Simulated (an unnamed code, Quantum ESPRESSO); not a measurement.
# Ag (Fm-3m): electron–phonon coupling with Quantum ESPRESSO, part 2 of 4

Each step names its level of theory.

So far. Step 2 (Relaxing cell and atoms): The largest force is now zero by symmetry and the largest stress component 6.4e-4 GPa. Step 3 (Ground state with pw.x): With these potentials, mesh and smearing the cell is at -1.1 GPa. The relaxed cell has a = 4.151 Å (conventional setting).

## (4) Second program, linear response: Fermi–Dirac smearing of 0.1 eV

Level of this step: DFT PBE, scalar-relativistic, plane waves, GBRV ultrasoft pseudopotentials (Quantum ESPRESSO).

ph.x gives each mode's frequency and linewidth; λ of a mode follows from Gaussian double-delta sums over the k mesh, here at four widths.

File ph.in:

```
phonons and couplings
&inputph
   prefix = 'x'
   outdir = './tmp'
   tr2_ph = 1.0d-15
   fildyn = 'x.dyn'
   fildvscf = 'dvscf'
   ldisp = .true.
   nq1 = 3
   nq2 = 3
   nq3 = 3
   electron_phonon = 'simple'
   el_ph_ngauss = 0
   el_ph_sigma = 0.00734986
   el_ph_nsigma = 4
   alpha_mix(1) = 0.5
   amass(1) = 107.8682
/
```

On the command line:

```console
$ OMP_NUM_THREADS=1 mpirun -n 4 ph.x -nk 4 -in ph.in > ph.x.log
```

The program printed:

```text
[banner, memory and clock lines left out]
Program PHONON v.7.5

     ./tmp/x.save/

     IMPORTANT: XC functional enforced from input :
     Exchange-correlation= PBE
                           (   1   4   3   4   0   0   0)
     Any further DFT definition will be discarded
     Please, verify this is what you really want

     G-vector sticks info

     Reading collected, re-writing distributed wavefunctions in ./tmp/

     Dynamical matrices for ( 3, 3, 3)  uniform grid of q-points
     (   4 q-points):
       N         xq(1)         xq(2)         xq(3)
       1   0.000000000   0.000000000   0.000000000
       2   0.235702260   0.235702260  -0.235702260
       3   0.471404521   0.000000000  -0.000000000
       4  -0.000000000  -0.471404521   0.471404521

     Number and degeneracy of irreps per q-point
       N         xq(1)         xq(2)         xq(3)   N irreps
       1   0.000000000   0.000000000   0.000000000       1
        3
       2   0.235702260   0.235702260  -0.235702260       2
        1   2
       3   0.471404521   0.000000000  -0.000000000       2
        1   2
       4  -0.000000000  -0.471404521   0.471404521       3
     No degeneracy

     Saving dvscf to file. Distribute only q points, not irreducible representations.

     Calculation of q =    0.0000000   0.0000000   0.0000000

     phonons and couplings

     bravais-lattice index     =            0
     lattice parameter (alat)  =       5.5472  a.u.
     unit-cell volume          =     120.7019 (a.u.)^3
     number of atoms/cell      =            1
     number of atomic types    =            1
     kinetic-energy cut-off    =      45.0000  Ry
     charge density cut-off    =     360.0000  Ry
     convergence threshold     =      1.0E-15
     beta                      =       0.5000
     number of iterations used =            4
     Exchange-correlation= PBE
                           (   1   4   3   4   0   0   0)

     celldm(1)=    5.54723  celldm(2)=    0.00000  celldm(3)=    0.00000
     celldm(4)=    0.00000  celldm(5)=    0.00000  celldm(6)=    0.00000

     crystal axes: (cart. coord. in units of alat)
               a(1) = (  0.0000  0.7071  0.7071 )
               a(2) = (  0.7071  0.0000  0.7071 )
               a(3) = (  0.7071  0.7071  0.0000 )

     reciprocal axes: (cart. coord. in units 2 pi/alat)
               b(1) = ( -0.7071  0.7071  0.7071 )
               b(2) = (  0.7071 -0.7071  0.7071 )
               b(3) = (  0.7071  0.7071 -0.7071 )

     Atoms inside the unit cell:

     Cartesian axes

     site n.  atom      mass           positions (alat units)
        1  Ag    107.8682   tau(    1) = (    0.00000    0.00000    0.00000  )

     Computing dynamical matrix for
                    q = (   0.0000000   0.0000000   0.0000000 )

     49 Sym.Ops. (with q -> -q+G )

     G cutoff =  280.6050  (  13851 G-vectors)     FFT grid: ( 36, 36, 36)
     G cutoff =  140.3025  (   4957 G-vectors)  smooth grid: ( 24, 24, 24)

     number of k points=    72  Fermi-Dirac smearing, width (Ry)=  0.0073

     PseudoPot. # 1 for Ag read from file:
     ./pseudo/Ag.upf
     Pseudo is Ultrasoft + core correction, Zval = 19.0
     Using radial grid of  887 points,  6 beta functions with:
                l(1) =   0
                l(2) =   0
                l(3) =   1
                l(4) =   1
                l(5) =   2
                l(6) =   2
     Q(r) pseudized with  6 coefficients,  rinner =    1.300   1.300   1.300
                                                       1.300   1.300

     Mode symmetry, O_h (m-3m)  point group:

     Atomic displacements:
     There are    1 irreducible representations

     Representation     1      3 modes -  To be done

     Alpha used in Ewald sum =   2.8000

     Representation #   1 modes #   1   2   3

     Self-consistent Calculation

     Pert. #  1: Fermi energy shift (Ry) =    -5.5145E-25     0.0000E+00
     Pert. #  2: Fermi energy shift (Ry) =    -8.6165E-25     2.0062E-36
     Pert. #  3: Fermi energy shift (Ry) =     7.5825E-25     6.2693E-37

      thresh= 1.000E-02 alpha_mix =  0.500 |ddv_scf|^2 =  1.069E-05

     Pert. #  1: Fermi energy shift (Ry) =     2.1972E-25     5.2897E-38
     Pert. #  2: Fermi energy shift (Ry) =    -4.0390E-26     7.3468E-39
     Pert. #  3: Fermi energy shift (Ry) =     3.2312E-27    -4.8979E-39

      thresh= 3.270E-04 alpha_mix =  0.500 |ddv_scf|^2 =  6.087E-07

     Pert. #  1: Fermi energy shift (Ry) =    -5.1699E-26     2.9387E-39
     Pert. #  2: Fermi energy shift (Ry) =    -1.7233E-26     4.1632E-39
     Pert. #  3: Fermi energy shift (Ry) =    -7.9702E-26     2.4489E-39

      thresh= 7.802E-05 alpha_mix =  0.500 |ddv_scf|^2 =  6.126E-10

     Pert. #  1: Fermi energy shift (Ry) =    -4.5236E-26     7.0407E-40
     Pert. #  2: Fermi energy shift (Ry) =    -2.4234E-26     3.7882E-40
     Pert. #  3: Fermi energy shift (Ry) =     3.7697E-26    -8.8009E-41

      thresh= 2.475E-06 alpha_mix =  0.500 |ddv_scf|^2 =  6.004E-12

     Pert. #  1: Fermi energy shift (Ry) =     3.0158E-26     2.2959E-41
     Pert. #  2: Fermi energy shift (Ry) =    -1.9118E-26     2.6785E-41
     Pert. #  3: Fermi energy shift (Ry) =     4.8468E-27    -7.6530E-42

      thresh= 2.450E-07 alpha_mix =  0.500 |ddv_scf|^2 =  4.192E-13

     Pert. #  1: Fermi energy shift (Ry) =     7.5394E-26     1.9132E-41
     Pert. #  2: Fermi energy shift (Ry) =     9.4243E-27     3.5873E-41
     Pert. #  3: Fermi energy shift (Ry) =     1.6156E-27     4.7831E-42

      thresh= 6.474E-08 alpha_mix =  0.500 |ddv_scf|^2 =  1.455E-15

     Pert. #  1: Fermi energy shift (Ry) =     2.1541E-26     9.5662E-42
     Pert. #  2: Fermi energy shift (Ry) =    -3.3120E-26    -3.9461E-42
     Pert. #  3: Fermi energy shift (Ry) =     1.4002E-26    -4.0656E-42

      thresh= 3.814E-09 alpha_mix =  0.500 |ddv_scf|^2 =  5.042E-17

     End of self-consistent calculation

     Convergence has been achieved

     Number of q in the star =    1
     List of q in the star:
          1   0.000000000   0.000000000   0.000000000

     Diagonalizing the dynamical matrix

     q = (    0.000000000   0.000000000   0.000000000 )

 **************************************************************************
     freq (    1) =       0.135242 [THz] =       4.511185 [cm-1]
     freq (    2) =       0.135242 [THz] =       4.511185 [cm-1]
     freq (    3) =       0.135242 [THz] =       4.511185 [cm-1]
 **************************************************************************

     Mode symmetry, O_h (m-3m)  point group:

     freq (   1-   3) =          4.5  [cm-1]   --> T_1u G_15  G_4- I

     Gaussian Broadening:   0.007 Ry, ngauss=   0
[...]
kinetic-energy cutoff     =      45.0000  Ry
     charge density cutoff     =     360.0000  Ry
     Exchange-correlation= PBE
                           (   1   4   3   4   0   0   0)

     celldm(1)=   5.547232  celldm(2)=   0.000000  celldm(3)=   0.000000
     celldm(4)=   0.000000  celldm(5)=   0.000000  celldm(6)=   0.000000

     crystal axes: (cart. coord. in units of alat)
               a(1) = (   0.000000   0.707107   0.707107 )
               a(2) = (   0.707107   0.000000   0.707107 )
               a(3) = (   0.707107   0.707107   0.000000 )

     reciprocal axes: (cart. coord. in units 2 pi/alat)
               b(1) = ( -0.707107  0.707107  0.707107 )
               b(2) = (  0.707107 -0.707107  0.707107 )
               b(3) = (  0.707107  0.707107 -0.707107 )

     PseudoPot. # 1 for Ag read from file:
     ./pseudo/Ag.upf
     Pseudo is Ultrasoft + core correction, Zval = 19.0
     Using radial grid of  887 points,  6 beta functions with:
[...]
l(5) =   2
                l(6) =   2
     Q(r) pseudized with  6 coefficients,  rinner =    1.300   1.300   1.300
                                                       1.300   1.300

     atomic species   valence    mass     pseudopotential
     Ag               19.00   107.86820     Ag( 1.00)

     48 Sym. Ops., with inversion, found

   Cartesian axes

     site n.     atom                  positions (alat units)
         1        Ag     tau(   1) = (   0.0000000   0.0000000   0.0000000  )

     number of k points=  1020  Fermi-Dirac smearing, width (Ry)=  0.0073

     Number of k-points >= 100: set verbosity='high' to print them.

     Dense  grid:    13851 G-vectors     FFT dimensions: (  36,  36,  36)

     Smooth grid:     4957 G-vectors     FFT dimensions: (  24,  24,  24)

     The potential is recalculated from file :
     ./tmp/_ph0/x.q_4/x.save/charge-density

     Starting wfcs are   13 atomic +    4 random wfcs

     Band Structure Calculation
     Davidson diagonalization with overlap

     ethr =  5.26E-11,  avg # of iterations = 15.7

     End of band structure calculation

     Number of k-points >= 100: set verbosity='high' to print the bands.

     the Fermi energy is    16.2591 ev

     Writing config to output data dir ./tmp/_ph0/x.q_4/x.save/ :
     XML data file

     phonons and couplings

     bravais-lattice index     =            0
     lattice parameter (alat)  =       5.5472  a.u.
     unit-cell volume          =     120.7019 (a.u.)^3
     number of atoms/cell      =            1
     number of atomic types    =            1
     kinetic-energy cut-off    =      45.0000  Ry
     charge density cut-off    =     360.0000  Ry
     convergence threshold     =      1.0E-15
     beta                      =       0.5000
     number of iterations used =            4
     Exchange-correlation= PBE
                           (   1   4   3   4   0   0   0)

     celldm(1)=    5.54723  celldm(2)=    0.00000  celldm(3)=    0.00000
     celldm(4)=    0.00000  celldm(5)=    0.00000  celldm(6)=    0.00000

     crystal axes: (cart. coord. in units of alat)
               a(1) = (  0.0000  0.7071  0.7071 )
               a(2) = (  0.7071  0.0000  0.7071 )
               a(3) = (  0.7071  0.7071  0.0000 )

     reciprocal axes: (cart. coord. in units 2 pi/alat)
               b(1) = ( -0.7071  0.7071  0.7071 )
               b(2) = (  0.7071 -0.7071  0.7071 )
               b(3) = (  0.7071  0.7071 -0.7071 )

     Atoms inside the unit cell:

     Cartesian axes

     site n.  atom      mass           positions (alat units)
        1  Ag    107.8682   tau(    1) = (    0.00000    0.00000    0.00000  )

     Computing dynamical matrix for
                    q = (  -0.0000000  -0.4714045   0.4714045 )

      4 Sym.Ops. (no q -> -q+G )

     G cutoff =  280.6050  (  13851 G-vectors)     FFT grid: ( 36, 36, 36)
     G cutoff =  140.3025  (   4957 G-vectors)  smooth grid: ( 24, 24, 24)

     number of k points=  1020  Fermi-Dirac smearing, width (Ry)=  0.0073

     PseudoPot. # 1 for Ag read from file:
     ./pseudo/Ag.upf
     Pseudo is Ultrasoft + core correction, Zval = 19.0
     Using radial grid of  887 points,  6 beta functions with:
                l(1) =   0
                l(2) =   0
                l(3) =   1
                l(4) =   1
                l(5) =   2
                l(6) =   2
     Q(r) pseudized with  6 coefficients,  rinner =    1.300   1.300   1.300
                                                       1.300   1.300

     Mode symmetry, C_2v (mm2)  point group:

     Atomic displacements:
     There are    3 irreducible representations

     Representation     1      1 modes -  To be done

     Representation     2      1 modes -  To be done

     Representation     3      1 modes -  To be done

     Alpha used in Ewald sum =   2.8000

     Representation #   1 mode #   1

     Self-consistent Calculation

[...]
End of self-consistent calculation

     Convergence has been achieved

     Representation #   2 mode #   2

     Self-consistent Calculation

[...]
End of self-consistent calculation

     Convergence has been achieved

     Representation #   3 mode #   3

     Self-consistent Calculation

      thresh= 1.000E-02 alpha_mix =  0.500 |ddv_scf|^2 =  5.506E-04

      thresh= 2.347E-03 alpha_mix =  0.500 |ddv_scf|^2 =  1.408E-05

      thresh= 3.752E-04 alpha_mix =  0.500 |ddv_scf|^2 =  3.288E-07

      thresh= 5.734E-05 alpha_mix =  0.500 |ddv_scf|^2 =  1.126E-09

      thresh= 3.355E-06 alpha_mix =  0.500 |ddv_scf|^2 =  2.700E-11

      thresh= 5.197E-07 alpha_mix =  0.500 |ddv_scf|^2 =  1.389E-12

      thresh= 1.179E-07 alpha_mix =  0.500 |ddv_scf|^2 =  7.769E-15

      thresh= 8.814E-09 alpha_mix =  0.500 |ddv_scf|^2 =  3.810E-16

     End of self-consistent calculation

     Convergence has been achieved

     Number of q in the star =   12
     List of q in the star:
[...]
5  -0.471404521   0.471404521   0.000000000
          6   0.471404521  -0.471404521   0.000000000
          7  -0.471404521  -0.471404521  -0.000000000
          8   0.000000000   0.471404521  -0.471404521
          9   0.471404521  -0.000000000  -0.471404521
         10   0.471404521  -0.000000000   0.471404521
         11  -0.471404521   0.000000000  -0.471404521
         12  -0.471404521  -0.000000000   0.471404521

     Diagonalizing the dynamical matrix

     q = (   -0.000000000  -0.471404521   0.471404521 )

 **************************************************************************
     freq (    1) =       2.600737 [THz] =      86.751255 [cm-1]
     freq (    2) =       3.848059 [THz] =     128.357434 [cm-1]
     freq (    3) =       3.902106 [THz] =     130.160247 [cm-1]
 **************************************************************************

     Mode symmetry, C_2v (mm2)  point group:

     freq (   1-   1) =         86.8  [cm-1]   --> B_1  D_3  S_3
     freq (   2-   2) =        128.4  [cm-1]   --> B_2  D_4  S_4
     freq (   3-   3) =        130.2  [cm-1]   --> A_1  D_1  S_1

     Gaussian Broadening:   0.007 Ry, ngauss=   0
     DOS =  2.270108 states/spin/Ry/Unit Cell at Ef= 16.267900 eV
     double delta at Ef = 57.454671
[...]
Gaussian Broadening:   0.015 Ry, ngauss=   0
     DOS =  2.195463 states/spin/Ry/Unit Cell at Ef= 16.252638 eV
     double delta at Ef = 21.439432
[...]
lambda(    2)=  0.1289   gamma=    4.00 GHz
     lambda(    3)=  0.1073   gamma=    3.42 GHz

     Gaussian Broadening:   0.022 Ry, ngauss=   0
     DOS =  2.223255 states/spin/Ry/Unit Cell at Ef= 16.263762 eV
     double delta at Ef = 14.321140
     lambda(    1)=  0.1050   gamma=    1.51 GHz
     lambda(    2)=  0.0843   gamma=    2.65 GHz
     lambda(    3)=  0.1080   gamma=    3.49 GHz

     Gaussian Broadening:   0.029 Ry, ngauss=   0
     DOS =  2.160033 states/spin/Ry/Unit Cell at Ef= 16.280343 eV
     double delta at Ef = 11.494389
     lambda(    1)=  0.0753   gamma=    1.05 GHz
     lambda(    2)=  0.0728   gamma=    2.22 GHz
     lambda(    3)=  0.1016   gamma=    3.19 GHz
```

Numbers from this step:

```
highest frequency, solved or plainly interpolated : 138.0 cm⁻¹
omega log against width                           : 13.78, 13.94, 13.68, 13.48 meV, at widths 0.1 to 0.4 eV
```

As ph.x prints them, no sum rule imposed; at the zone centre the sum is no linewidth. Double-delta sums:

| q1 | q2 | q3 | star | mode | omega (meV) | lambda_q, sigma 0.1 eV | lambda_q, sigma 0.2 eV | lambda_q, sigma 0.3 eV | lambda_q, sigma 0.4 eV | half width at sigma 0.2 (meV) |
| --- | --- | --- | --- | --- | --- | --- | --- | --- | --- | --- |
| 0 | 0 | 0 | 1 | 1 | 0.5593 | 0 | 0 | 0 | 0 | 0 |
| 0 | 0 | 0 | 1 | 2 | 0.5593 | 0 | 0 | 0 | 0 | 0 |
| 0 | 0 | 0 | 1 | 3 | 0.5593 | 0 | 0 | 0 | 0 | 0 |
| 0 | 0 | 0.3333 | 8 | 1 | 7.506 | 0.0032 | 0.011 | 0.0292 | 0.0355 | 3.31e-4 |
| 0 | 0 | 0.3333 | 8 | 2 | 7.506 | 0.0032 | 0.011 | 0.0292 | 0.0355 | 3.31e-4 |
| 0 | 0 | 0.3333 | 8 | 3 | 17.11 | 0.1666 | 0.0823 | 0.0686 | 0.0637 | 0.0122 |
| 0 | 0.3333 | 0.3333 | 6 | 1 | 11.25 | 0.1567 | 0.0513 | 0.0372 | 0.035 | 0.003309 |
| 0 | 0.3333 | 0.3333 | 6 | 2 | 11.25 | 0.1567 | 0.0513 | 0.0372 | 0.035 | 0.003309 |
| 0 | 0.3333 | 0.3333 | 6 | 3 | 17.09 | 0.549 | 0.2282 | 0.1347 | 0.0889 | 0.03379 |
| 0 | 0.3333 | -0.3333 | 12 | 1 | 10.76 | 0.4848 | 0.1827 | 0.105 | 0.0753 | 0.01071 |
| 0 | 0.3333 | -0.3333 | 12 | 2 | 15.91 | 0.3987 | 0.1289 | 0.0843 | 0.0728 | 0.01654 |
| 0 | 0.3333 | -0.3333 | 12 | 3 | 16.14 | 0.0881 | 0.1073 | 0.108 | 0.1016 | 0.01414 |

Mean over the q mesh without its centre; few wavevectors enter, so none of the widths can be taken as converged. Table of coupling constant λ, lambda by Gaussian width:

| Gaussian width (eV) | coupling constant λ, lambda |
| --- | --- |
| 0.100 | 0.701 |
| 0.200 | 0.302 |
| 0.300 | 0.225 |
| 0.400 | 0.193 |

λ runs from 0.701 at 0.1 eV to 0.193 at 0.4 eV.

[end of part 2 of 4]

[Logs are printed without paths, hosts, clocks, repeated set-up lines and the standing remarks that a program may print on its own settings, such as how far it seeks lower states.]

[Hosts, paths, dates, database ids (printed as entryN), source tags and the programs' standing remarks are cut or masked in the printed files.]
